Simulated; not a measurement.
**SnS2/ZrS2 (heterobilayer): band gap by G0W0 on PBE**

How far does one-shot GW move the PBE gap of SnS2/ZrS2 (heterobilayer)?

Program: an electronic-structure code. Level of theory: PBE, then G0W0 on it, plane waves, PAW. Results are calculated unless marked as measured.

Most raw output is cut from this account.

**1. Starting point**

The cell holds 6 atoms: 1 Sn, 4 S and 1 Zr. Its edges and angles: a = 3.690 Å, b = 3.690 Å, c = 44.800 Å, α = 90.0°, β = 90.0°, γ = 120.0°. Regions: layer 1 (SnS2), 3 atoms (1 Sn and 2 S); layer 2 (ZrS2), 3 atoms (1 Zr and 2 S). Vacuum lies along c.

The start is a generated structure, not a measured one. In the band run's own cell and settings the largest force is 0.09 eV/Å. The Coulomb interaction is cut off across the vacuum.

**2. Relaxation**

The structure is relaxed first.

This step: DFT, PBE-D3(BJ), plane waves, PAW; PAW set soft_1.

input.yaml

```yaml
crystal:
  lattice:
    - [3.69, 0.0, 0.0]
    - [-1.845, 3.19563374, 0.0]
    - [0.0, 0.0, 44.8]
  atoms:
    - { symbol: Sn, position: [0.0, 0.0, 0.4341517857] }
    - { symbol: S, position: [0.3333333333, 0.6666666667, 0.4665178572] }
    - { symbol: S, position: [0.6666666667, 0.3333333333, 0.4017857142] }
    - { symbol: Zr, position: [0.3333333333, 0.6666666667, 0.5658482143] }
    - { symbol: S, position: [0.6666666667, 0.3333333333, 0.5982142858] }
    - { symbol: S, position: [0.0, 0.0, 0.5334821428] }
  periodic: [true, true, false]
kpoints:
  mp_grid: { grid: [6, 6, 1] }
hamiltonian:
  xc: pbe
  dispersion: d3bj
  pseudopotentials: { kind: paw, paw: { folder: soft_1 } }
scf:
  occupations: { method: fermi_dirac, width: 0.02 }
relax:
  f_tol: 0.01
  max_steps: 100
  cell: {}
output:
  write_density: true
  write_potential: true
  elf: true
  volumetric_format: npy
```

Command:

```console
dft run input.yaml --threads 4 --pin off --max-ram 17510MiB --backend cpu --events-out ev --progress --plain --runs-dir out
```

Wall time 23 s (4 threads of Arm Neoverse V1, shared host); peak memory 0.83 GiB.

The steps of the relaxation:

| step | energy less that of the first step (eV) | largest force component (eV/Å) | volume (Å³) |
| --- | --- | --- | --- |
| 1 | 0.0000 | 0.2503 | 528.28 |
| 2 | 0.0123 | 0.5118 | 513.75 |
| 3 | -0.0168 | 0.0555 | 520.39 |
| 4 | -0.0175 | 0.0373 | 519.39 |
| 5 | -0.0180 | 0.0021 | 519.22 |
| 6* | -0.0178 | 0.0021 | 519.22 |

Relaxation steps marked * repeat the geometry before them on a plane-wave basis chosen anew for their cell, so energy and pressure can jump there. Relaxation step 2 was tried and not accepted.

Forces are held to the 6 operations that the run works with; a distortion that breaks them can't arise in this run.

| cell as run | before | after | change |
| --- | --- | --- | --- |
| a (Å) | 3.690 | 3.658 | -0.9 % |
| b (Å) | 3.690 | 3.658 | -0.9 % |

The atoms that moved most (Å, along periodic axes as changes of fractional coordinates times the final cell, across vacuum about the mean position):

| atom | dx | dy | dz | length |
| --- | --- | --- | --- | --- |
| S2 | 0.000 | 0.000 | 0.042 | 0.042 |
| S3 | 0.000 | 0.000 | -0.025 | 0.025 |
| S6 | 0.000 | 0.000 | -0.010 | 0.010 |
| Zr4 | 0.000 | 0.000 | -0.009 | 0.009 |
| Sn1 | 0.000 | 0.000 | 0.009 | 0.009 |
| S5 | 0.000 | 0.000 | -0.008 | 0.008 |

Final coordinates:

```xyz
6
Lattice="3.6582 0.0000 0.0000 -1.8291 3.1681 0.0000 0.0000 0.0000 44.8000" Properties=species:S:1:pos:R:3
Sn    0.0000    0.0000   19.4592
S     0.0000    2.1121   20.9424
S     1.8291    1.0560   17.9747
Zr    0.0000    2.1121   25.3408
S     1.8291    1.0560   26.7925
S     0.0000    0.0000   23.8904
```

**3. Bands along the symmetry lines**

Levels along a band path and on the mesh show where this functional puts the band edges.

This step: DFT, PBE, plane waves, PAW; PAW set soft_1.

The cell differs from the one that the last finished run ended in (c 44.800 → 40.800 Å).

input.yaml

```yaml
crystal:
  lattice:
    - [3.6582323272, 0.0, 0.0]
    - [-1.8291161636, 3.1681221283, 0.0]
    - [0.0, 0.0, 40.8]
  atoms:
    - { symbol: Sn, position: [0.0, 0.0, 0.4283232498] }
    - { symbol: S, position: [0.3333333333, 0.6666666667, 0.4646774042] }
    - { symbol: S, position: [0.6666666667, 0.3333333333, 0.3919392988] }
    - { symbol: Zr, position: [0.3333333333, 0.6666666667, 0.5724804249] }
    - { symbol: S, position: [0.6666666667, 0.3333333333, 0.6080607012] }
    - { symbol: S, position: [0.0, 0.0, 0.5369328294] }
  periodic: [true, true, false]
kpoints:
  mp_grid: { grid: [6, 6, 1] }
  band_path:
    path:
      - [0, 0, 0]
      - [0.5, 0, 0]
      - [0.3333333333333, 0.3333333333333, 0]
      - [0, 0, 0]
    npoints: 10
hamiltonian:
  xc: pbe
  pseudopotentials: { kind: paw, paw: { folder: soft_1 } }
scf:
  occupations: { method: fermi_dirac, width: 0.02 }
  n_extra_bands: 6
output:
  eigenvalues: true
  forces: true
  stress: true
  write_density: true
  write_potential: true
  elf: true
  volumetric_format: npy
```

Elapsed: 10 s, on 4 threads; peak memory 0.84 GiB.

Numbers from this step:

| Quantity | Value |
| --- | --- |
| filled bands | 25 |
| gap | 1.061 eV |
| valence top at | Γ |
| conduction bottom at | M |
| least direct gap | 1.589 eV |
| cell height | 40.8 Å |
| thickness between outer atoms | 8.818 Å |
| ionisation potential (top face) | 6.428 eV |
| electron affinity (top face) | 5.367 eV |

Over mesh and path the gap is 1.061 eV, from k = Γ to k = (0.500, 0.000, 0.000). The least direct gap found is 1.589 eV, at k = (0.500, 0.000, 0.000).

The electronic bands at the labelled points (eV, zero at the top of the highest nominally filled band):

| point | band 22 | band 23 | band 24 | band 25 | band 26 | band 27 | band 28 | band 29 |
| --- | --- | --- | --- | --- | --- | --- | --- | --- |
| Γ | -0.37 | -0.37 | 0.00 | 0.00 | 1.69 | 1.69 | 2.22 | 2.72 |
| halfway | -0.90 | -0.86 | -0.35 | -0.34 | 1.51 | 2.33 | 2.86 | 3.26 |
| M | -1.21 | -0.95 | -0.71 | -0.53 | 1.06 | 1.39 | 3.43 | 3.73 |
| halfway | -1.79 | -1.24 | -0.99 | -0.70 | 1.77 | 2.15 | 3.35 | 3.42 |
| K | -1.81 | -1.67 | -0.94 | -0.83 | 2.38 | 2.43 | 3.18 | 3.22 |
| halfway | -1.52 | -1.08 | -0.66 | -0.37 | 2.10 | 2.40 | 2.64 | 3.56 |
| Γ | -0.37 | -0.37 | 0.00 | 0.00 | 1.69 | 1.69 | 2.22 | 2.72 |

Electrostatic potential energy in the ca plane at fractional y = 0.000, with atoms of Sn and S within 0.2 Å of it. With pseudopotentials it is smooth inside the atoms' cores, unlike the true potential.

Ten even steps from '0' (-38 eV) to '9' (0 eV), each cell a mean:
```
99998417831789999820004889999999999999999999
99998621115899999862127888999999999999999999
99998864457889999987777777889999999999999999
99988888888888999999887666788899999999999999
99888888888888999999987556777899999999999999
99888888888888999999987656778899999999999999
99988876678889999998887777888999999999999999
99998741136899999975457888899999999999999999
99998504513789999840005888999999999999999999
99997329951789999710003899999999999999999999
```
Columns run along c (16.0 Å, from fractional 0.36 to 0.75 of the cell; values clipped at the 3rd and 97th percentile), rows up along a (3.7 Å). Atoms in or near the plane, at fractional coordinates: Sn at (0.43, 0.00), S at (0.54, 0.00).

Valence density in the ca plane at fractional y = 0.000, with atoms of Sn and S within 0.2 Å of it. It is the smooth field of the valence electrons, not physical close to the nuclei.

Ten steps, logarithmic in the rise over the least value, from '0' (0 e/Å³) to '9' (11 e/Å³), each cell a mean:
```
00000000000000000000125898631000024544532110
00000000000000000001123576421100013445432111
00000000000000000011222333222110001233322112
00000000000000000012222222222211000122222223
00000000000000000012332111223221000011123333
00000000000000000012222211223221000111122333
00000000000000000012222222222210001222222222
00000000000000000001123455322110012344332111
00000000000000000000124788521100013445432111
00000000000000000000125899731000024433542100
```
Columns run along c (16.0 Å, from fractional 0.21 to 0.61 of the cell), rows up along a (3.7 Å). Atoms in or near the plane, at fractional coordinates: Sn at (0.43, 0.00), S at (0.54, 0.00).

**4. G0W0 on the 6×6×1 mesh**

G0W0 replaces the xc potential by a self-energy built once from the orbitals of the start. Levels are corrected in the window of bands that the input names, at points of the mesh.

This step: G0W0 on PBE, plane waves, PAW; PAW set soft_1.

input.yaml, the sections that differ from step 3:

```yaml
kpoints:
  mp_grid: { grid: [6, 6, 1] }
scf:
  occupations: { method: fixed }
  convergence: { dr2_threshold: 1.0e-10 }
gw:
  n_empty_bands: 697
  ecut_chi: 75.0
  qp_bands: [v2, c2]
  qp_kpoints: band_edges
  screening: { model: contour_deformation }
# crystal, hamiltonian: as in step 3
# output: removed
```

Run time: 17 min. Hardware: 4 threads; peak memory 9.4 GiB.

Numbers from this step:

```yaml
bands_summed: 722
plane_waves_in_the_screening_matrix: 735
q_points_in_the_mesh: 36
g0w0_gap_over_the_corrected_points: 2.057 eV
k_of_the_valence_top: 0, 0, 0
k_of_the_conduction_bottom: 0, -0.5, 0
starting_gap_on_the_mesh: 1.061 eV
z_at_the_valence_top: 0.7268
z_at_the_conduction_bottom: 0.7400
least_direct_g0w0_gap_over_the_corrected_points: 2.627 eV
```

Over 6 of 7 irreducible mesh points the G0W0 gap is 2.057 eV, from k = Γ to k = (0.000, -0.500, 0.000). The PBE gap of this run on the mesh is 1.061 eV. The two states that bound the G0W0 gap lie that far apart at the start, so the correction of the gap is 2.057 − 1.061 = +0.996 eV.

Labels follow the order of the start: v1 is the top filled band, c1 the lowest empty one; levels that stay degenerate share a row, the window can cut a multiplet, doubted levels are not marked in this list, bands outside the window were not corrected, and the list may be a part of the corrected levels. Levels before and after the correction, in eV, zero at the valence-band top of each column:

|  | conduction bottom | valence top |
| --- | --- | --- |
| Kohn-Sham | 1.06 | 0.00 |
| G0W0 | 2.06 | 0.00 |

|  | level | occupation | energy (eV) |
| --- | --- | --- | --- |
| Kohn-Sham | Γ v2-v1 | 2 | 0.000 |
| Kohn-Sham | Γ c1-c2 | 0 | 1.688 |
| Kohn-Sham | (0 -0.5 0) v2 | 2 | -0.709 |
| Kohn-Sham | (0 -0.5 0) v1 | 2 | -0.528 |
| Kohn-Sham | (0 -0.5 0) c1 | 0 | 1.061 |
| Kohn-Sham | (0 -0.5 0) c2 | 0 | 1.392 |
| G0W0 | Γ v2-v1 | 2 | 0.000 |
| G0W0 | Γ c1-c2 | 0 | 2.858 |
| G0W0 | (0 -0.5 0) v2 | 2 | -0.818 |
| G0W0 | (0 -0.5 0) v1 | 2 | -0.569 |
| G0W0 | (0 -0.5 0) c1 | 0 | 2.057 |
| G0W0 | (0 -0.5 0) c2 | 0 | 2.371 |

The parts of the quasiparticle energy for the two states that bound the G0W0 gap, in eV on the run's own scale (QP = start + Σx + Σc − Vxc, with Σc at the quasiparticle energy):

| edge | k | band | start | Σx | Σc | Vxc | Z | QP |
| --- | --- | --- | --- | --- | --- | --- | --- | --- |
| valence top | Γ | 24 | −6.462 | −18.097 | 1.807 | −15.889 | 0.727 | −6.864 |
| conduction bottom | (0.000, -0.500, 0.000) | 26 | −5.402 | −10.141 | −3.751 | −14.488 | 0.740 | −4.806 |

**5. Spin-orbit coupling in PBE**

This run has two-component orbitals with spin-orbit coupling.

This step: DFT, PBE with spin-orbit coupling, plane waves, PAW; PAW set soft_1.

input.yaml, as its differences from that of step 4:

```diff
@@ -15,13 +15,17 @@
   mp_grid: { grid: [6, 6, 1] }
+  band_path:
+    path: [[0.0, 0.0, 0.0], [0.5, 0.0, 0.0], [0.3333333333, 0.3333333333, 0.0]]
+    npoints: 1
 hamiltonian:
   xc: pbe
-  pseudopotentials: { kind: paw, paw: { folder: soft_1 } }
+  pseudopotentials: { kind: paw_fr, paw: { folder: soft_1 } }
 scf:
-  occupations: { method: fixed }
-  convergence: { dr2_threshold: 1.0e-10 }
-gw:
-  n_empty_bands: 697
-  ecut_chi: 75.0
-  qp_bands: [v2, c2]
-  qp_kpoints: band_edges
-  screening: { model: contour_deformation }
+  occupations: { method: fermi_dirac, width: 0.02 }
+  n_extra_bands: 12
+magnetization:
+  noncollinear: true
+  spin_orbit: true
+output:
+  eigenvalues: true
+  forces: true
+  stress: true
```

The job ended after 33 s (4 threads; peak memory 2.3 GiB).

This step gave:

```
gap                             : 1.020 eV
valence top at                  : Γ
conduction bottom at            : M
least direct gap                : 1.587 eV
cell height                     : 40.8 Å
thickness between outer atoms   : 8.818 Å
ionisation potential (top face) : 6.385 eV
electron affinity (top face)    : 5.365 eV
```

Over mesh and listed points the gap is 1.020 eV, from k = Γ to k = (0.500, 0.000, 0.000). The least direct gap found is 1.587 eV, at k = (0.500, 0.000, 0.000). PBE+SOC against PBE: 1.020 − 1.061 = −0.041 eV, with the same mesh, set of files (read in its fully relativistic form for the spin-orbit run) and cutoff, and both edges at the same k points. The spin-orbit run sees mesh and listed points alone, so its gap is an upper bound: the coupling can move an edge off these points, the more so as this crystal has no centre of inversion, and the change over the zone, its sign included where it is small, is not known.

**6. The runs together**

Each gap is the least one over the points named; times are wall times on shared hosts, not benchmarks. A G0W0 time includes the run's own self-consistent start. Runs with listed points see these and the mesh alone, so an edge that moves elsewhere is missed. Rows marked * are further runs, not shown as steps, whose inputs differ from the G0W0 step on the same start in the columns given; solver thresholds can differ too. Symmetry makes (0.500, 0.000, 0.000) and (0.000, -0.500, 0.000) one point.

| level | mesh | files, cutoff | bands summed, screening | points | gap (eV) | valence top | conduction bottom | least direct gap (eV) | time |
| --- | --- | --- | --- | --- | --- | --- | --- | --- | --- |
| PBE | 6×6×1 | soft_1 PAW, 420 eV | - | mesh and path | 1.061 | Γ | (0.500, 0.000, 0.000) | 1.589 | 10 s |
| PBE+SOC | 6×6×1 | soft_1 PAW, 420 eV | - | mesh and listed points | 1.020 | Γ | (0.500, 0.000, 0.000) | 1.587 | 33 s |
| G0W0@PBE* | 6×6×1 | soft_1 PAW, 420 eV | 306, 41 eV | 6 of 7 irreducible mesh points | 2.001 | Γ | (0.000, -0.500, 0.000) | 2.597 | 2.8 min |
| G0W0@PBE | 6×6×1 | soft_1 PAW, 420 eV | 722, 75 eV | 6 of 7 irreducible mesh points | 2.057 | Γ | (0.000, -0.500, 0.000) | 2.627 | 17 min |

**7. Results**

```json
{
  "PBE gap over mesh and path": "1.061 eV, from k = Γ to k = (0.500, 0.000, 0.000)",
  "G0W0@PBE gap over 6 of 7 irreducible mesh points": "2.057 eV, from k = Γ to k = (0.000, -0.500, 0.000)",
  "PBE+SOC gap over mesh and listed points": "1.020 eV",
  "GW settings": "6×6×1 mesh, 697 empty bands, screening to 75 eV, PAW set soft_1 files",
  "known limits": "finite bands, screening cutoff and k mesh; no spin-orbit coupling in G0W0"
}
```

**Reading.** Over 6 of 7 irreducible mesh points the G0W0 gap is 2.057 eV, from k = Γ to k = (0.000, -0.500, 0.000). The PBE gap of this run on the mesh is 1.061 eV. The two states that bound the G0W0 gap lie that far apart at the start, so the correction of the gap is 2.057 − 1.061 = +0.996 eV. The valence state moves by −6.864 − (−6.462) = −0.402 eV and the conduction state by −4.806 − (−5.402) = +0.596 eV, on the run's own scale; with 306 bands the edge states move by −0.106 and +0.834 eV, so the split between the edges depends on the bands and cutoff. Both edges that PBE shows over mesh and path lie at k points where levels were corrected. Levels at other points were not corrected, so a lower G0W0 gap elsewhere in the zone is not ruled out. From 306 bands and 41 eV to 722 bands and 75 eV the gap moves by 2.057 − 2.001 = +0.056 eV; bands and screening cutoff rise together, so their parts are not told apart. Two runs can't test a law of convergence, so the limit is not known. PBE+SOC against PBE: 1.020 − 1.061 = −0.041 eV, with the same mesh, set of files (read in its fully relativistic form for the spin-orbit run) and cutoff, and both edges at the same k points. The spin-orbit run sees mesh and listed points alone, so its gap is an upper bound: the coupling can move an edge off these points, the more so as this crystal has no centre of inversion, and the change over the zone, its sign included where it is small, is not known. What spin-orbit coupling does to the G0W0 levels was not computed, so no sum with the G0W0 gap is formed. The G0W0 runs are scalar-relativistic. No pair of G0W0 runs that differ in the mesh alone is shown (6×6×1 is a supercell whose nearest images lie 22 Å apart), so the error from the mesh is not known here. G0W0 is shown with one set of atomic data (soft_1 PAW), so the error from the files is not known here.

[Paths, hosts, dates, memory and timing lines, banners, echoed tables and standing remarks are left out of the program output.]

[Logs are printed without paths, hosts, clocks, repeated set-up lines and the standing remarks that a program may print on its own settings, such as how far it seeks lower states.]

[Runs of the session that timed out or met a known fault of the program may be left out.]

[Cells called generated may have been cut or substituted from an entry of the Crystallography Open Database or the Materials Project.]

[Hosts, paths, dates, database ids (printed as entryN), source tags and the programs' standing remarks are cut or masked in the printed files.]
